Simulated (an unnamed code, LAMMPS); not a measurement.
# Zn40S29Se11 with crystalline order left by the classical run (80 atoms) in motion, part 2 of 2

Wanted: a short trajectory of Zn40S29Se11 with crystalline order left by the classical run (80 atoms) with its pair distributions.

unnamed code; Kohn-Sham DFT, LDA, PAW (set soft_2), plane waves.

The cell: 40 Zn, 29 S and 11 Se. The quench rate of 4 K/ps far exceeds what a furnace or splat quench reaches. The starting topology of bonds comes from the classical model. The Brillouin zone is sampled at Γ only, in a cell whose shortest periodic width is 12 Å.

So far. Step 3 (Dynamics started at 300 K): Over the second half of 116 fs the temperature averages 220 K with swings of 14 K r.m.s. The conserved energy stays within 0.029 meV/atom, peak to peak. From first frame to last Zn has the largest mean square displacement, 0.042 Å² at the end; the farthest move is 0.41 Å. The mean temperature of 220 K lies well off the 300 K of the input, so the thermostat hasn't yet brought the run to equilibrium. The run spans 0.12 ps, too short for its means to be equilibrium values.

## (4) Distances and neighbours late in the run

The g(r) is a mean over the second half; what follows it is taken at the last frame.

Density 4.41 g/cm³, 20.76 Å³ an atom.

Mean of 16 frames. g(r), total and by pair (bins of 0.2 Å):

```csv
r (Å),total,Zn-Zn,Zn-S,Zn-Se,S-S,S-Se,Se-Se
2.10,0.01,0.00,0.03,0.00,0.00,0.00,0.00
2.30,3.32,0.00,8.43,2.06,0.00,0.00,0.00
2.50,2.38,0.00,3.41,8.32,0.00,0.00,0.00
2.70,0.07,0.00,0.00,0.50,0.00,0.00,0.00
2.90,0.00,0.00,0.00,0.00,0.00,0.00,0.00
3.10,0.00,0.00,0.00,0.00,0.00,0.00,0.00
3.30,0.02,0.08,0.00,0.00,0.00,0.00,0.00
3.50,0.28,0.68,0.00,0.00,0.47,0.51,0.00
3.70,1.64,3.31,0.00,0.00,4.04,2.54,1.16
3.90,3.02,5.70,0.00,0.00,6.15,6.47,7.51
4.10,1.63,2.80,0.37,0.49,2.64,3.04,4.33
4.30,1.27,0.50,2.40,1.81,0.01,0.23,0.31
4.50,1.69,0.03,3.40,3.27,0.00,0.00,0.00
4.70,0.94,0.00,1.75,2.26,0.00,0.00,0.00
4.90,0.76,0.05,1.48,1.48,0.03,0.07,0.00
5.10,0.39,0.74,0.19,0.18,0.32,0.52,0.86
5.30,0.58,0.93,0.01,0.00,1.45,1.44,0.83
5.50,0.32,0.57,0.14,0.12,0.44,0.44,0.30
5.70,0.50,0.21,0.87,0.69,0.18,0.11,0.04
```

Bonds by pair of elements; cutoffs follow the first minimum of g(r), held within bounds set by covalent radii, and pairs that aren't listed don't count as bonded:

```
pair A-B  cutoff (Å)  bonds  mean length (Å)  spread (Å)  shortest (Å)  B about A  A about B
    Zn-S        2.88    116             2.36       0.066          2.22        2.9          4
   Zn-Se        3.08     44             2.47       0.086          2.33        1.1          4
```

How many atoms have how many bonded neighbours:

```
element  mean   4
      S     4  29
     Se     4  11
     Zn     4  40
```

Bond angles (no mean is given where the spread exceeds 20°):

| angle | count | mean (°) | spread (°) |
| --- | --- | --- | --- |
| Zn-S-Zn | 174 | 110 | 6.1 |
| S-Zn-S | 127 | 110 | 6.3 |
| S-Zn-Se | 94 | 109 | 6 |
| Zn-Se-Zn | 66 | 109 | 5.8 |
| Se-Zn-Se | 19 | 106 | 5.9 |

Rings of the network by King's shortest-path rule, up to 12 atoms, one path for each pair of neighbours; H, halogens, alkali and alkaline-earth atoms are left out, and the last column divides by all other atoms, bonded or not:

| ring size (atoms) | rings | per network atom |
| --- | --- | --- |
| 6 | 158 | 1.98 |

For some of the pairs, g(r) has its first main peak near 3.9 Å (Zn-Zn), 2.4 Å (Zn-S), 2.5 Å (Zn-Se), 3.9 Å (S-S), 3.9 Å (S-Se) and 3.9 Å (Se-Se). By these cutoffs all S atoms have 4, all Se atoms have 4 and all Zn atoms have 4 bonded neighbours. The Zn-S-Zn angle averages 110° with a spread of 6°. All rings counted have 6 atoms.

## (5) Single point at the last frame

The last frame is solved once more, with the analyses that the dynamics left out.

Contents of input.yaml:

```yaml
crystal:
  lattice:
    - [11.8432, 0.0, 0.0]
    - [0.0, 11.8432, 0.0]
    - [0.0, 0.0, 11.8432]
  atoms:
    - { symbol: Zn, position: [0.45463, 0.49755, 0.1639] }
    - { symbol: Zn, position: [0.47304, 0.01328, 0.15323] }
    - { symbol: Zn, position: [0.38126, 0.75057, 0.36459] }
    - { symbol: Zn, position: [0.16406, 0.50946, 0.24884] }
    - { symbol: Zn, position: [0.96368, 0.4939, 0.66093] }
    - { symbol: Zn, position: [0.1729, 0.99769, 0.27017] }
    - { symbol: Zn, position: [0.66076, 0.24619, 0.25652] }
    - { symbol: Zn, position: [0.5614, 0.74403, 0.95555] }
    - { symbol: Zn, position: [0.54604, 0.24707, 0.94828] }
    - { symbol: Zn, position: [0.44958, 0.26165, 0.64997] }
    - { symbol: Zn, position: [0.35696, 0.50245, 0.83517] }
    - { symbol: Zn, position: [0.57141, 0.00741, 0.45704] }
    - { symbol: Zn, position: [0.25901, 0.49434, 0.54742] }
    - { symbol: Zn, position: [0.57129, 0.49888, 0.46049] }
    - { symbol: Zn, position: [0.0652, 0.49878, 0.96785] }
    - { symbol: Zn, position: [0.78261, 0.01874, 0.07091] }
    - { symbol: Zn, position: [0.24903, 0.75565, 0.03598] }
    - { symbol: Zn, position: [0.96804, 0.24958, 0.17297] }
    - { symbol: Zn, position: [0.15571, 0.24654, 0.75034] }
    - { symbol: Zn, position: [0.8725, 0.00277, 0.35889] }
    - { symbol: Zn, position: [0.26265, 0.24918, 0.04739] }
    - { symbol: Zn, position: [0.06366, 0.26149, 0.46465] }
    - { symbol: Zn, position: [0.77041, 0.73893, 0.53736] }
    - { symbol: Zn, position: [0.66204, 0.4874, 0.76087] }
    - { symbol: Zn, position: [0.18382, 0.76075, 0.74515] }
    - { symbol: Zn, position: [0.85366, 0.74835, 0.84847] }
    - { symbol: Zn, position: [0.08004, 0.01443, 0.9512] }
    - { symbol: Zn, position: [0.8684, 0.25051, 0.85508] }
    - { symbol: Zn, position: [0.85957, 0.49125, 0.36176] }
    - { symbol: Zn, position: [0.27242, 0.00373, 0.53479] }
    - { symbol: Zn, position: [0.97416, 0.00302, 0.66199] }
    - { symbol: Zn, position: [0.75041, 0.50316, 0.06887] }
    - { symbol: Zn, position: [0.66766, 0.74737, 0.25909] }
    - { symbol: Zn, position: [0.76296, 0.24758, 0.56416] }
    - { symbol: Zn, position: [0.95793, 0.74907, 0.16055] }
    - { symbol: Zn, position: [0.36785, 0.25356, 0.35307] }
    - { symbol: Zn, position: [0.06202, 0.7366, 0.43804] }
    - { symbol: Zn, position: [0.65109, 0.993, 0.77459] }
    - { symbol: Zn, position: [0.35767, 0.00203, 0.84686] }
    - { symbol: Zn, position: [0.4826, 0.74851, 0.65558] }
    - { symbol: S, position: [0.20908, 0.8747, 0.89532] }
    - { symbol: S, position: [0.21617, 0.37644, 0.90298] }
    - { symbol: S, position: [0.52154, 0.6243, 0.30811] }
    - { symbol: S, position: [0.71826, 0.87282, 0.40402] }
    - { symbol: S, position: [0.71536, 0.36991, 0.40376] }
    - { symbol: S, position: [0.8145, 0.62018, 0.21147] }
    - { symbol: S, position: [0.50916, 0.37947, 0.80594] }
    - { symbol: S, position: [0.40397, 0.11999, 0.99626] }
    - { symbol: S, position: [0.61792, 0.61153, 0.60922] }
    - { symbol: S, position: [0.31483, 0.62174, 0.68666] }
    - { symbol: S, position: [0.01517, 0.12925, 0.81213] }
    - { symbol: S, position: [0.51492, 0.12753, 0.31204] }
    - { symbol: S, position: [0.2157, 0.62719, 0.40498] }
    - { symbol: S, position: [0.8174, 0.1374, 0.23036] }
    - { symbol: S, position: [0.11082, 0.62526, 0.10638] }
    - { symbol: S, position: [0.01379, 0.87553, 0.31085] }
    - { symbol: S, position: [0.81139, 0.38024, 0.70731] }
    - { symbol: S, position: [0.4102, 0.37075, 0.49885] }
    - { symbol: S, position: [0.91352, 0.62179, 0.50795] }
    - { symbol: S, position: [0.12378, 0.12116, 0.11794] }
    - { symbol: S, position: [0.91862, 0.13183, 0.52005] }
    - { symbol: S, position: [0.3018, 0.12682, 0.69549] }
    - { symbol: S, position: [0.43012, 0.88178, 0.5059] }
    - { symbol: S, position: [0.31068, 0.38066, 0.20669] }
    - { symbol: S, position: [0.71093, 0.61886, 0.90435] }
    - { symbol: S, position: [0.11906, 0.38088, 0.61181] }
    - { symbol: S, position: [0.2141, 0.13385, 0.40904] }
    - { symbol: S, position: [0.50299, 0.87264, 0.80652] }
    - { symbol: S, position: [0.02135, 0.37208, 0.31254] }
    - { symbol: Se, position: [0.40222, 0.6174, 0.00626] }
    - { symbol: Se, position: [0.8082, 0.87603, 0.69195] }
    - { symbol: Se, position: [0.91314, 0.36714, 0.02146] }
    - { symbol: Se, position: [0.01407, 0.62745, 0.80453] }
    - { symbol: Se, position: [0.59706, 0.37554, 0.10254] }
    - { symbol: Se, position: [0.60035, 0.12928, 0.61937] }
    - { symbol: Se, position: [0.92841, 0.86671, 0.00401] }
    - { symbol: Se, position: [0.7074, 0.12455, 0.91016] }
    - { symbol: Se, position: [0.61906, 0.86612, 0.10141] }
    - { symbol: Se, position: [0.31873, 0.88011, 0.2085] }
    - { symbol: Se, position: [0.12343, 0.87961, 0.59361] }
kpoints:
  mp_grid: { grid: [1, 1, 1] }
hamiltonian:
  xc: lda
scf:
  occupations: { method: gaussian, width: 0.05 }
output:
  forces: true
  stress: true
  populations: intrinsic
  dos:
    method: { smearing: { sigma: 0.15 } }
    de: 0.1
    projected: { site_lists: { S: [S], Se: [Se], Zn: [Zn] } }
  eigenvalues: true
  write_density: true
  write_potential: true
  volumetric_format: npy
  elf: true
```

On the command line:

```bash
dft run input.yaml --threads 4 --pin off --max-ram 8192MiB --backend cpu --events-out ev --progress --plain --runs-dir out
```

Numbers of over 12 decimals in the logs are rounded to 6 here.

What it wrote:

```text
[...]
Crystal: 80 atoms, lattice volume = 1661.144 Å³
Basis set: ecut = 420 eV, 32423 PW (Γ)
Bands: 498, of which v1, the nominal top of the filled ones, is band 415 counted from 1 (414 counted from 0)
Symmetry: 1 space group operations
[...]
k-points: 1
[...]
SCF iter   1: F=—  HF=-214337.784897 eV  |F-HF|=—  |Δ(HF+E_count)|=         —  Δρ=6.63e-3  dr2=6.82e-1  ethr=1.77e-3  ⟨swp⟩=6.0  Hψ=2057  notcnv=0  defer=27
[...]
SCF iter   9: F=-214337.564570 eV  HF=-214337.564570 eV  |F-HF|=3.02e-8  |Δ(HF+E_count)|=   1.28e-7  Δρ=2.54e-6  dr2=9.70e-8  ethr=1.20e-11  ⟨swp⟩=17.0  Hψ=4735  notcnv=0
SCF 1 converged in 9 iterations: F = -214337.564570 eV  dr2 = 9.70e-8
[...]
SCF converged after 9 iterations
Free energy (F): -214337.564570 eV
[...]
Internal energy: -214337.564570 eV  (E = F + TS)
E sigma→0 (E₀):  -214337.564570 eV
Fermi energy:    6.503052 eV
[...]
--- Forces (eV/Å), atoms counted from 1 ---
  atom   1  Zn    -0.18011024     0.64434480     0.28023368
  atom   2  Zn    -0.21654698    -0.38081433     0.01512314
  atom   3  Zn    -0.29465064     0.03528315    -0.16672901
  atom   4  Zn     0.17061945    -0.38175663     0.54041010
  atom   5  Zn     0.01787915     0.26332842    -0.15041329
  atom   6  Zn    -0.47684660     0.36495210    -0.08743718
  atom   7  Zn    -0.24516740     0.45864777     0.19515174
  atom   8  Zn    -0.18296588    -0.39514768    -0.43819384
  atom   9  Zn    -0.06815603     0.12800529    -0.08430057
  atom  10  Zn    -0.17268940    -0.20092525     0.54806761
  atom  11  Zn    -0.00614432    -0.06665031     0.43863799
  atom  12  Zn     0.12360028    -0.40719538    -0.01164295
  atom  13  Zn     0.34508083     0.29736701    -0.23118688
  atom  14  Zn    -0.27655278    -0.26785081    -0.39016470
[...]
atom  79  Se     0.25682835    -0.60726434    -0.33513159
  atom  80  Se    -0.36129100    -0.28254504    -0.09556519
  max |Σ_I F_I| component: 4.06e-5 eV/Å
--- Stress (GPa, compression-positive) ---
       -2.968227      -0.149502       0.080542
       -0.149502      -8.818023      -0.074365
        0.080542      -0.074365      -2.812833
  P = ⅓ Tr σ = -4.8664 GPa (-48.664 kbar)
--- Band table (eV) ---
[...]
--- intrinsic populations: 80 sites ---
  site symbol       q [e]
     0     Zn     10.7648
     1     Zn     10.8050
     2     Zn     10.7943
[...]
79     Se     17.2190
  spilling = 0.000000 (of n_electrons = 830.000000)
```

Run time: 35 s. Hardware: 4 threads of Arm Neoverse V2, shared host; peak memory 2.3 GiB; 2.2 min of CPU time.

The run gave:

- free energy: -214337.5646 eV
- free energy per atom: -2679.2196 eV/atom
- SCF cycles: 9
- pressure: -4.866 GPa
- r.m.s. force component: 0.3873 eV/Å
- longest force: 1.348 eV/Å
- Fermi energy: 6.503 eV
- gap (highest filled to lowest empty level): 1.244 eV

Length of the force by element:

```csv
element,coordination,atoms,mean length of the force (eV/Å),spread,least,most
S,all,29,0.634,0.22,0.217,1.18
Se,all,11,0.841,0.263,0.469,1.35
Zn,all,40,0.557,0.221,0.0964,1.09
```

Intrinsic-atomic-orbital charges by element:

```csv
element,coordination,atoms,mean charge (e),spread,least,most
S,all,29,-1.22,0.0139,-1.25,-1.19
Se,all,11,-1.22,0.0132,-1.24,-1.19
Zn,all,40,1.22,0.0138,1.16,1.24
```

States in the cell by windows of 1 eV, zero at the Fermi level; the larger projections on atomic orbitals stand beside the total:

```
from (eV)  to (eV)  total   Zn d   S p  Se p  Zn s   S s
      -14      -13   36.9    1.0   0.2   0.1   5.7  21.8
      -13      -12   42.5    1.9   0.1   0.1   2.2  26.9
      -12       -8    0.0    0.0   0.0   0.0   0.0   0.0
       -8       -7  214.4  195.7  13.2   2.9   2.1   0.1
       -7       -6  186.1  179.0   2.6   1.3   1.5   1.2
       -6       -5   49.5    6.7  21.6   6.6  12.5   1.2
       -5       -4   23.3    3.0  11.4   3.6   3.4   1.0
       -4       -3   40.0    3.3  25.1   7.0   1.9   0.9
       -3       -2   75.6    5.1  49.5  15.9   1.5   0.4
       -2       -1   45.8    2.8  23.8  17.0   0.3   0.1
       -1        0    5.3    0.4   2.8   2.1   0.0   0.0
        0        1    2.0    0.0   0.0   0.0   1.3   0.5
        1        2    1.4    0.0   0.0   0.0   0.1   0.0
        2        3   39.3    0.2   6.0   2.4  15.7   1.6
        3        4   38.8    0.1   5.1   2.0  11.7   1.2
        4        5   42.1    0.1   4.1   1.7   7.4   0.2
```

Between -26 and -14 eV lie 1 more states.

The stored curve holds about 720 of the 830 electrons; the rest, give or take the few that broadening carries across the Fermi level, lie in deeper levels below its range.

The levels nearest the highest filled one (over half full), pooled over k-points and spins:

```
level less the highest filled one (eV)  occupation
                                -0.593           2
                                -0.569           2
                                -0.493           2
                                -0.478           2
                               -0.0492           2
                                     0           2
                                  1.24           0
                                  2.58           0
                                  2.69           0
                                  2.96           0
                                  3.03           0
                                  3.12           0
```

ELF in the ac plane at fractional y = 0.121, with atoms of S and Se within 0.2 Å of it. It is the smooth field of the valence electrons, not physical close to the nuclei.

Values, 13 rows by 16 columns, each cell a mean:
```
0.27 0.20 0.15 0.05 0.25 0.75 0.59 0.77 0.33 0.35 0.73 0.58 0.73 0.33 0.05 0.17
0.75 0.65 0.19 0.03 0.09 0.26 0.41 0.33 0.10 0.38 0.71 0.51 0.74 0.34 0.27 0.73
0.37 0.75 0.26 0.25 0.56 0.54 0.26 0.04 0.03 0.13 0.36 0.50 0.41 0.12 0.44 0.76
0.68 0.46 0.17 0.66 0.59 0.63 0.63 0.11 0.38 0.60 0.50 0.20 0.04 0.02 0.17 0.54
0.16 0.05 0.10 0.61 0.74 0.74 0.51 0.21 0.72 0.51 0.69 0.55 0.09 0.18 0.37 0.32
0.48 0.05 0.06 0.17 0.32 0.33 0.11 0.19 0.69 0.65 0.70 0.46 0.18 0.65 0.70 0.77
0.51 0.15 0.57 0.72 0.58 0.20 0.02 0.06 0.25 0.40 0.36 0.13 0.19 0.73 0.57 0.69
0.17 0.32 0.78 0.36 0.76 0.39 0.13 0.46 0.56 0.37 0.11 0.02 0.06 0.30 0.55 0.53
0.02 0.20 0.66 0.78 0.68 0.22 0.40 0.76 0.46 0.77 0.26 0.14 0.47 0.51 0.28 0.07
0.07 0.19 0.23 0.22 0.13 0.05 0.36 0.77 0.67 0.70 0.22 0.46 0.72 0.60 0.71 0.17
0.45 0.76 0.75 0.56 0.09 0.02 0.11 0.28 0.38 0.23 0.08 0.45 0.77 0.68 0.64 0.17
0.66 0.61 0.46 0.73 0.16 0.33 0.53 0.40 0.15 0.03 0.04 0.15 0.33 0.40 0.20 0.12
0.33 0.65 0.68 0.37 0.25 0.77 0.52 0.76 0.38 0.10 0.38 0.50 0.34 0.15 0.03 0.04
```
Columns run along a (11.8 Å), rows up along c (11.8 Å). Atoms in or near the plane, at fractional coordinates: S at (0.40, 0.00), S at (0.02, 0.81), S at (0.51, 0.31), S at (0.82, 0.23), S at (0.12, 0.12), S at (0.92, 0.52), S at (0.30, 0.70), S at (0.21, 0.41), Se at (0.60, 0.62), Se at (0.71, 0.91).

Electrostatic potential energy in the ac plane at fractional y = 0.121, with atoms of S and Se within 0.2 Å of it. With pseudopotentials it is smooth inside the atoms' cores, unlike the true potential.

Values in eV, 13 rows by 16 columns, each cell a mean:
```
  8   7   9  10  10  -3 -22  -8   8   8  -5  -8  -4   9  10  10
-13   2   9  10  10   9   7   9  10   8  -7  -7  -5   9   9  -1
-29  -8   9  10   6   6   9  10  10  10   7   5   9  10   8 -17
  0   7   9   4 -24 -22   6  10   9   4   6  10  11  11  10   5
  9  10  10   7 -16 -14   7  10  -3  -6  -9   7  10  10   9   8
  8  11  11  10   8   9  10  10   1  -8  -6   8   9   4 -18 -12
  8  10   6  -3   5  10  10  10   9   7   9  10  10   1 -25 -19
 10  10 -10 -29 -15   9  10   8   5   8  10  10  10   9   6   8
 11  10   4  -9   3  10   8 -15 -27  -6   9  10   8   6   8  10
 10  10   9   9  10  10   9  -6 -19   0   9   7 -17 -25   0  10
  9  -6 -10   7  11  11  10   8   8   9  10   8 -11 -19   3   9
  6 -24 -27   1  10   9   6   7   9  10  10   9   7   7  10  10
  9   2   0   8   9  -5 -24 -11   9  10   9   7   7   9  10  10
```
Columns run along a (11.8 Å; values clipped at the 3rd and 97th percentile), rows up along c (11.8 Å). Atoms in or near the plane, at fractional coordinates: S at (0.40, 0.00), S at (0.02, 0.81), S at (0.51, 0.31), S at (0.82, 0.23), S at (0.12, 0.12), S at (0.92, 0.52), S at (0.30, 0.70), S at (0.21, 0.41), Se at (0.60, 0.62), Se at (0.71, 0.91).

Mean intrinsic-atomic-orbital charges: S -1.22, Se -1.22, Zn +1.22 e. The largest share in the top eV of filled states is S p (52 % of the projected weight), and in the lowest eV of empty states Zn s (64 % of the projected weight).

A closer look about Zn16, whose charge lies farthest from its element's mean: 13 atoms, nearest first, numbered in the order of the input, with positions taken from that point.

```csv
atom,x,y,z,distance (Å),bonds,intrinsic-atomic-orbital charge (e),Fx,Fy,Fz (eV/Å)
Zn16,0.00,0.00,0.00,0.00,4,1.16,-0.08,-0.71,-0.02
S54,0.41,1.41,1.89,2.39,4,-1.19,0.20,-0.75,-0.89
Se77,-0.89,1.25,-1.90,2.45,4,-1.19,0.55,0.44,0.45
Se76,1.73,-1.80,-0.79,2.62,4,-1.21,-0.62,1.19,-0.14
Se78,-1.94,-1.81,0.36,2.67,4,-1.22,0.25,1.16,0.41
Zn20,1.06,-0.19,3.41,3.58,4,1.22,-0.17,-0.20,0.66
Zn18,2.20,2.73,1.21,3.71,4,1.23,0.49,-0.47,0.01
Zn7,-1.44,2.69,2.20,3.76,4,1.22,-0.25,0.46,0.20
Zn2,-3.67,-0.06,0.97,3.79,4,1.20,-0.22,-0.38,0.02
Zn27,3.52,-0.05,-1.42,3.80,4,1.22,-0.25,-0.33,0.77
Zn38,-1.56,-0.30,-3.51,3.85,4,1.22,0.14,-0.40,-0.81
Zn28,1.02,2.74,-2.56,3.89,4,1.21,-0.32,0.27,0.05
Zn35,2.08,-3.19,1.06,3.95,4,1.22,0.27,-0.31,0.31
```

The column of bonds counts only the pairs Zn-S within 2.88 Å, Zn-Se within 3.08 Å; other neighbours, such as metal atoms beside each other in a compound, aren't counted, and periodic images can show an atom twice.

## (6) Results

```yaml
mean_temperature_second_half: 219.7 K
temperature_swing_second_half: 14.14 K
slope_of_the_conserved_energy_against_time_by_least_squares: 0.1053 meV/atom/ps
free_energy_per_atom: -2679.2196 eV/atom
pressure: -4.866 GPa
r_m_s_force_component: 0.3873 eV/Å
spacing_of_highest_filled_and_lowest_empty_level: 1.244 eV
wall_time_of_the_2_dft_runs: 12 min
```

What this shows: Over the second half of 116 fs the temperature averages 220 K with swings of 14 K r.m.s. The conserved energy stays within 0.029 meV/atom, peak to peak. The mean temperature of 220 K lies well off the 300 K of the input, so the thermostat hasn't yet brought the run to equilibrium. The run spans 0.12 ps, too short for its means to be equilibrium values. Counting bonds as in the table, all S atoms have 4, all Se atoms have 4 and all Zn atoms have 4 bonded neighbours. Between filled and empty levels lie 1.24 eV (at Γ alone); a local or semilocal functional tends to put such gaps too low. In a disordered cell it changes from sample to sample, and tail or defect levels can set it.

What to keep in mind: The starting topology of bonds comes from the classical model; DFT moved the atoms only locally, and no bond changed. The stress is far from hydrostatic: its diagonal is -3.0, -8.8, -2.8 GPa, compression counted positive. The pressure of -4.9 GPa is that of one thermal frame at a volume set beforehand, without the kinetic term.

[Logs are printed without paths, hosts, clocks, repeated set-up lines and the standing remarks that a program may print on its own settings, such as how far it seeks lower states.]

[Hosts, paths, dates, database ids (printed as entryN), source tags and the programs' standing remarks are cut or masked in the printed files.]
